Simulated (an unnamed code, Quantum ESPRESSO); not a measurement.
# Rh(100), 3 layers, 2×2 cell, Na on a bridge site: simulated STM images, part 3 of 5

What would a tunnelling microscope show on Rh(100), 3 layers, 2×2 cell, Na on a bridge site at either bias?

Quantum ESPRESSO 7.5; plane-wave DFT, PBEsol, GBRV ultrasoft pseudopotentials; geometry and cross-check by the unnamed code with PAW datasets.

So far. Step 2 (Relaxation with the unnamed code): The relaxation lowers the energy by 14 meV an atom. Held were the atoms numbered 1, 2, 3 and 4; the forces quoted are those on the free ones. Step 4 (Electrostatic potential): The vacuum slopes by 271 meV/Å, alike on both sides: the field of the images of an uncorrected polar slab, so these levels are no clean work functions.

### Step 5. Non-self-consistent run on a denser mesh

An energy window needs more k-points and empty bands than the ground state, and tightly converged tails in the vacuum.

nscf.in

```
&control
  prefix = 'nscf'
  outdir = './out'
  pseudo_dir = './pseudo'
  calculation = 'nscf'
/
&system
  ibrav = 0
  nat = 13
  ntyp = 2
  ecutwfc = 40
  ecutrho = 200
  occupations = 'smearing'
  smearing = 'gaussian'
  degauss = 0.01
  nbnd = 108
/
&electrons
  conv_thr = 1e-09
  mixing_beta = 0.4
  electron_maxstep = 120
  mixing_mode = 'local-TF'
  diago_full_acc = .true.
/
ATOMIC_SPECIES
  Rh  102.9055  rh_pbesol_v1.4.uspp.F.UPF
  Na  22.9898  na_pbesol_v1.5.uspp.F.UPF
CELL_PARAMETERS angstrom
  5.37401153700000 0.00000000000000 0.00000000000000
  0.00000000000000 5.37401153700000 0.00000000000000
  0.00000000000000 0.00000000000000 20.80000000000000
ATOMIC_POSITIONS crystal
  Rh  0.000000000000 0.000000000000 0.360576923100
  Rh  0.000000000000 0.500000000000 0.360576923100
  Rh  0.500000000000 0.000000000000 0.360576923100
  Rh  0.500000000000 0.500000000000 0.360576923100
  Rh  0.250000000000 0.250708048517 0.450420611261
  Rh  0.250000000000 0.749291951483 0.450420611261
  Rh  0.750000000000 0.251601785897 0.450226190222
  Rh  0.750000000000 0.748398214103 0.450226190222
  Rh  -0.002205126283 0.000000000000 0.538251546574
  Rh  0.000345428361 0.500000000000 0.540843975301
  Rh  0.502205126283 0.000000000000 0.538251546574
  Rh  0.499654571639 0.500000000000 0.540843975301
  Na  0.250000000000 0.000000000000 0.657340554846
K_POINTS automatic
  8 8 1 0 0 0
```

Started as:

```
$ cp -r out/scf.save out/nscf.save
$ cp out/scf.xml out/nscf.xml
$ OMP_NUM_THREADS=1 mpirun -n 8 pw.x -nk 1 -in nscf.in > nscf.out
```

Log:

```text
[banner, memory and clock lines left out]
Program PWSCF v.7.5 starts
[citation notice left out]

[...]
Message from routine setup:
[...]
bravais-lattice index     =            0
     lattice parameter (alat)  =      10.1554  a.u.
     unit-cell volume          =    4053.7515 (a.u.)^3
     number of atoms/cell      =           13
     number of atomic types    =            2
     number of electrons       =       189.00
     number of Kohn-Sham states=          108
     kinetic-energy cutoff     =      40.0000  Ry
     charge density cutoff     =     200.0000  Ry
     Exchange-correlation= SLA  PW   PSX  PSC
                           (   1   4  10   8   0   0   0)

[...]
PseudoPot. # 1 for Rh read from file:
     ./pseudo/rh_pbesol_v1.4.uspp.F.UPF
     Pseudo is Ultrasoft + core correction, Zval = 15.0
     Generated by new atomic code, or converted to UPF format
     Using radial grid of  969 points,  7 beta functions with:
                l(1) =   0
                l(2) =   0
                l(3) =   1
                l(4) =   1
                l(5) =   2
                l(6) =   2
                l(7) =   2
     Q(r) pseudized with  8 coefficients,  rinner =    1.200   1.200   1.200
                                                       1.200   1.200

     PseudoPot. # 2 for Na read from file:
     ./pseudo/na_pbesol_v1.5.uspp.F.UPF
     Pseudo is Ultrasoft, Zval =  9.0
     Generated by new atomic code, or converted to UPF format
     Using radial grid of  819 points,  5 beta functions with:
                l(1) =   0
                l(2) =   0
                l(3) =   1
                l(4) =   1
                l(5) =   2
     Q(r) pseudized with  8 coefficients,  rinner =    1.250   1.250   1.250
                                                       1.250   1.250

     atomic species   valence    mass     pseudopotential
     Rh               15.00   102.90550     Rh( 1.00)
     Na                9.00    22.98980     Na( 1.00)

      4 Sym. Ops. (no inversion) found ( 2 have fractional translation)

[...]
number of k points=    25  Gaussian smearing, width (Ry)=  0.0100
[...]
Dense  grid:   193641 G-vectors     FFT dimensions: (  48,  45, 180)

     Smooth grid:   138543 G-vectors     FFT dimensions: (  48,  45, 160)

     The potential is recalculated from file :
     ./out/nscf.save/charge-density

     negative rho (up, down):  6.768E-01 0.000E+00
     Starting wfcs are  149 randomized atomic wfcs

     Band Structure Calculation
     Davidson diagonalization with overlap
     c_bands:  1 eigenvalues not converged
     c_bands:  1 eigenvalues not converged
     c_bands:  1 eigenvalues not converged

     ethr =  5.29E-13,  avg # of iterations = 57.8

     End of band structure calculation

          k = 0.0000 0.0000 0.0000 ( 17363 PWs)   bands (ev):

   -49.3228 -43.5216 -43.5209 -43.4663 -43.4649 -43.3594 -43.3457 -43.3437
   -43.1936 -43.0890 -43.0881 -43.0361 -43.0349 -42.8630 -42.8535 -42.8140
   -42.8079 -42.7533 -42.7515 -42.7319 -42.7302 -42.5553 -42.5178 -42.5083
   -42.4878 -42.4820 -42.4688 -42.4483 -42.4442 -42.4435 -42.4317 -42.4317
   -42.4275 -42.4209 -42.4208 -42.3985 -42.3975 -21.4147 -21.4038 -21.3927
    -3.5394  -2.3481  -2.1963  -2.0662  -2.0186  -2.0098  -1.8947  -1.8894
    -1.8643  -1.7239  -1.7185  -1.5378  -0.9061  -0.6777  -0.2819  -0.2746
     0.1536   0.1565   0.2419   0.2533   0.2685   0.5213   0.5290   0.7125
     0.7177   0.7703   0.7895   0.9453   0.9456   0.9555   0.9580   1.0067
     1.0145   1.5038   2.1694   2.1715   2.2257   2.2581   2.2747   2.7537
     2.7642   2.7854   2.8415   3.0867   3.0871   3.1278   3.2225   3.2300
     3.4909   3.5301   3.5593   3.7537   3.7782   3.7844   3.7856   4.0290
     4.0320   4.1670   4.1678   4.1715   4.4158   4.7036   4.8482   4.8639
     4.9564   4.9971   5.7495   6.1138

          k = 0.0000 0.1250 0.0000 ( 17325 PWs)   bands (ev):

   -49.3228 -43.5182 -43.5064 -43.4662 -43.4516 -43.3571 -43.3436 -43.3386
   -43.2007 -43.1065 -43.0869 -43.0553 -43.0381 -42.8560 -42.8387 -42.8045
   -42.8002 -42.7548 -42.7397 -42.7319 -42.7254 -42.5508 -42.5169 -42.5060
   -42.4875 -42.4864 -42.4817 -42.4588 -42.4482 -42.4439 -42.4361 -42.4319
   -42.4299 -42.4280 -42.4202 -42.4119 -42.3983 -21.4147 -21.4038 -21.3927
    -3.4414  -2.2801  -2.1281  -2.0123  -1.9935  -1.9259  -1.8475  -1.8436
    -1.8043  -1.7002  -1.6657  -1.4602  -0.8295  -0.6327  -0.4385  -0.1430
     0.0889   0.1352   0.1809   0.2998   0.3271   0.3306   0.4576   0.5885
     0.7160   0.7863   0.8190   0.8840   0.9437   0.9679   0.9987   1.0285
     1.3182   1.6142   1.7631   2.1400   2.2245   2.2580   2.4283   2.4913
     2.7143   2.7527   2.9090   2.9870   3.0383   3.1766   3.2095   3.3160
     3.3685   3.4486   3.4725   3.6396   3.6779   3.7480   3.8358   3.8461
     3.8706   4.0150   4.1057   4.2323   4.2389   4.4350   4.6855   4.8519
     4.9100   5.0829   5.4367   6.0473

[...]
the Fermi energy is     3.4745 ev
     (compare with:     3.4863 eV, computed in scf)

[...]
```

Read from the output:

| Item | Value |
| --- | --- |
| Fermi energy | 3.474 eV |

Routines nest. By routine:

```
     routine   calls
       PWSCF       1
   electrons       1
     c_bands       1
     cegterg      83
       h_psi    1552
    vloc_psi    1552
        fftw  147018
     cdiaghg    1469
h_psi:calbec    1552
      calbec    1552
  add_vuspsi    1552
       s_psi    1552
       g_psi    1444
    init_run       1
```

### Step 6. States from -0.5 to 0 eV

plot_num = 10 sums |ψ|² between emin and emax. In the Tersoff-Hamann picture the current is taken as proportional to this sum, best at low bias; filled states show at negative sample bias.

ildos0.in

```
&inputpp
  prefix = 'nscf'
  outdir = './out'
  filplot = 'ildos0.dat'
  plot_num = 10
  emin = 2.9745
  emax = 3.4745
/
```

Started as:

```
$ OMP_NUM_THREADS=1 mpirun -n 8 pp.x -in ildos0.in > ildos0.out
```

Log:

```text
[banner, memory and clock lines left out]
Program POST-PROC v.7.5 starts

          URL

     ./out/nscf.save/

     IMPORTANT: XC functional enforced from input :
     Exchange-correlation= PBESOL
                           (   1   4  10   8   0   0   0)
     Any further DFT definition will be discarded
     Please, verify this is what you really want

     negative rho (up, down):  6.768E-01 0.000E+00

     Calling punch_plot, plot_num =  10
     Writing data to file  ildos0.dat
     Message from routine chdens:
     namelist plot not found or invalid, exiting
```

Read from the output:

- corrugation, -0.5 to 0 eV, current set at 2.5 Å: 0.8348 Å
- corrugation, -0.5 to 0 eV, current set at 3.5 Å: 0.5443 Å
- decay constant κ of the states from -0.5 to 0 eV (the density falls as exp(−2κz)): 0.8016 Å⁻¹

Window -0.5 to 0 eV. The planar mean of the window's density by height over the top atom:

```
height over the top atom (Å)  planar mean of the window's density (e/Å³)
                        1.50                                      5.9e-4
                        1.70                                      4.5e-4
                        1.90                                      3.5e-4
                        2.10                                      2.6e-4
                        2.30                                      2.0e-4
                        2.50                                      1.5e-4
                        2.70                                      1.1e-4
                        2.90                                      7.9e-5
                        3.10                                      5.8e-5
                        3.30                                      4.2e-5
                        3.50                                      3.0e-5
                        3.70                                      2.2e-5
                        3.90                                      1.5e-5
                        4.10                                      1.1e-5
                        4.30                                      7.8e-6
                        4.50                                      5.5e-6
                        4.70                                      4.0e-6
                        4.90                                      2.8e-6
```

Density over a1 and a2. Window -0.5 to 0 eV about the Fermi level; constant height, 2.5 Å over the top atom.

Ten even steps from '0' (0.80 × 1e-4 e/Å³) to '9' (2.63 × 1e-4 e/Å³), each cell a mean:
```
567889999998776544332222233345
567789999988766544332222223344
556778888887665443322222222334
455667777776654433222111122233
345556666665544332211111112223
334445555554443322111111111122
233344444444332221110000011112
222333333333322111100000000111
122223333332221110000000000011
112222222222211110000000000001
111222222222211100000000000001
111222222222211110000000000001
112222333222221110000000000001
122233333333222111000000000011
223334444433322211110000001111
233444555444433221111000111122
344555566555443322211111111223
445566777666554332221111112233
456677888877655443222211222334
566788899887765543322222223344
567889999998776544332222223345
567889999998876544332222233345
```
Columns: a1 from 0 to 0.979; rows upwards: a2 from 0 to 0.978.

Tip height over the top atom over a1 and a2. Window -0.5 to 0 eV about the Fermi level; constant current, set by the mean density at 2.5 Å.

Ten even steps from '_' (2.02 Å) to '@' (2.85 Å), each cell a mean:
```
##%%%%@@@@@@@@@@@@@@@@@@@@%%%%####**++++==========++++****##
##%%%%%%@@@@@@@@@@@@@@@@%%%%####****++++============++++**##
####%%%%%%@@@@@@@@@@@@%%%%%%####**++++==============++++****
**####%%%%%%%%%%%%%%%%%%######**++++====----------====++++**
****######%%%%%%%%%%######****++++====--------------====++++
++++****################****++++====----::::::::::::----====
==++++******************++++++==----::::::........::::----==
====++++++++********++++++====----::::................::::--
----====++++++++++++++======----::::....__________......::::
----==========++++========----::::....______________....::::
::----====================----::::....________________....::
::----====================----::::....________________....::
----======++++++++++========----::::....____________....::::
--====++++++++++++++++++======----::......________....::::--
====++++**************++++++====----::::............::::----
++++********########******++++====----::::::::::::::::--====
++****####################****++++==------::::::::----====++
****####%%%%%%%%%%%%%%%%####****++++====------------====++++
######%%%%%%@@@@@@@@%%%%%%####****++++====------======++++**
####%%%%@@@@@@@@@@@@@@@@%%%%####****++++============++++****
##%%%%@@@@@@@@@@@@@@@@@@%%%%%%##****++++==========++++****##
##%%%%@@@@@@@@@@@@@@@@@@@@%%%%####**++++++========++++****##
```
Columns: a1 from 0 to 0.979; rows upwards: a2 from 0 to 0.978.

Density over a1 and a2. Window -0.5 to 0 eV about the Fermi level; constant height, 3.5 Å over the top atom.

Values in units of 1e-5 e/Å³, 12 rows by 16 columns, each cell a mean:
```
3.7 4.0 4.3 4.4 4.5 4.3 4.1 3.8 3.5 3.2 3.0 2.8 2.8 2.9 3.1 3.4
3.5 3.8 4.1 4.2 4.2 4.1 3.9 3.6 3.3 3.0 2.8 2.7 2.7 2.8 3.0 3.2
3.2 3.5 3.6 3.8 3.8 3.7 3.5 3.3 3.0 2.8 2.6 2.5 2.5 2.5 2.7 2.9
2.9 3.1 3.3 3.3 3.4 3.3 3.2 3.0 2.7 2.6 2.4 2.3 2.3 2.4 2.5 2.7
2.7 2.8 3.0 3.1 3.1 3.0 2.9 2.7 2.5 2.3 2.2 2.2 2.1 2.2 2.3 2.5
2.5 2.7 2.8 2.9 2.9 2.8 2.7 2.5 2.3 2.3 2.1 2.0 2.0 2.1 2.2 2.3
2.5 2.7 2.9 2.9 2.9 2.9 2.8 2.6 2.4 2.3 2.2 2.1 2.1 2.1 2.2 2.3
2.7 2.9 3.1 3.1 3.1 3.1 2.9 2.8 2.6 2.4 2.3 2.2 2.1 2.3 2.3 2.5
3.0 3.2 3.4 3.5 3.5 3.4 3.3 3.0 2.8 2.6 2.4 2.3 2.3 2.4 2.6 2.7
3.3 3.6 3.8 3.9 3.9 3.8 3.6 3.3 3.1 2.9 2.7 2.5 2.5 2.6 2.8 3.0
3.6 3.9 4.1 4.3 4.3 4.2 4.0 3.7 3.4 3.1 2.9 2.7 2.7 2.8 3.0 3.3
3.7 4.1 4.3 4.5 4.5 4.4 4.2 3.8 3.5 3.2 3.0 2.8 2.8 2.9 3.1 3.4
```
Columns: a1 from 0 to 0.979; rows upwards: a2 from 0 to 0.978.

Tip height over the top atom over a1 and a2. Window -0.5 to 0 eV about the Fermi level; constant current, set by the mean density at 3.5 Å.

Ten even steps from '0' (3.23 Å) to '9' (3.73 Å), each cell a mean:
```
788899999999887766554444445567
778899999998887766554444445566
677888899888877665544333444556
667788888887776655443333344455
566777777877766554333322333445
556677777776655443332222223344
445566666666554433221111122233
444555565555544322211100111223
334445555554433222111000011122
233444455444433221100000001112
333444444444333221100000000112
233444454444433221000000000112
233444555544433221110000001122
344455555555443322111000011122
445556566565544432211111112223
455666676666655443222111122234
556677777777665544333222233345
666778888887766554433323334445
677888888888776655444333344556
778889999998877665544433445566
778899999999887766554444445566
778999999999887766554444455567
```
Columns: a1 from 0 to 0.979; rows upwards: a2 from 0 to 0.978.

Density of the states in the window in the ca plane at fractional y = 0.000, with atoms of Rh and Na within 0.2 Å of it.

Ten steps, logarithmic in the rise over the least value, from '0' (0.00 Å⁻³) to '9' (0.36 Å⁻³), each cell a mean:
```
00013579999620125888865321100000000000000000
00012457776312213577654321100000000000000000
00012344443123322234443211100000000000000000
00011234332123321223333211000000000000000000
00012345664212222455543221100000000000000000
00012468898511124788764321100000000000000000
00013589899620026988975321100000000000000000
00013579999620125888865321110000000000000000
00012457776312213577654310000000000000000000
00012344442123321234433213200000000000000000
00011234332123321223333214200000000000000000
00012356664212222455543211000000000000000000
00012468898511124788764321100000000000000000
00013589899620026988975321110000000000000000
```
Columns run along c (16.0 Å, from fractional 0.21 to 0.98 of the cell), rows up along a (5.4 Å). Atoms in or near the plane, at fractional coordinates: Rh at (0.36, 0.00), Rh at (0.36, 0.50), Rh at (0.54, 0.00), Rh at (0.54, 0.50), Na at (0.66, 0.25).

Shared out to the nearest atoms, the density of the states in the window has 98 % on Rh; its largest share on one atom is 9 % (Rh1), and it takes 10 of the 13 atoms to pass 80 %.

(Continued in part 4 of 5.)

[Logs are printed without paths, hosts, clocks, repeated set-up lines and the standing remarks that a program may print on its own settings, such as how far it seeks lower states.]

[Hosts, paths, dates, database ids (printed as entryN), source tags and the programs' standing remarks are cut or masked in the printed files.]

[Maps of the electrostatic potential energy from the unnamed code leave out the sawtooth potential of an applied field or a dipole correction, so their vacuum need not be flat; planar profiles and work functions include it.]
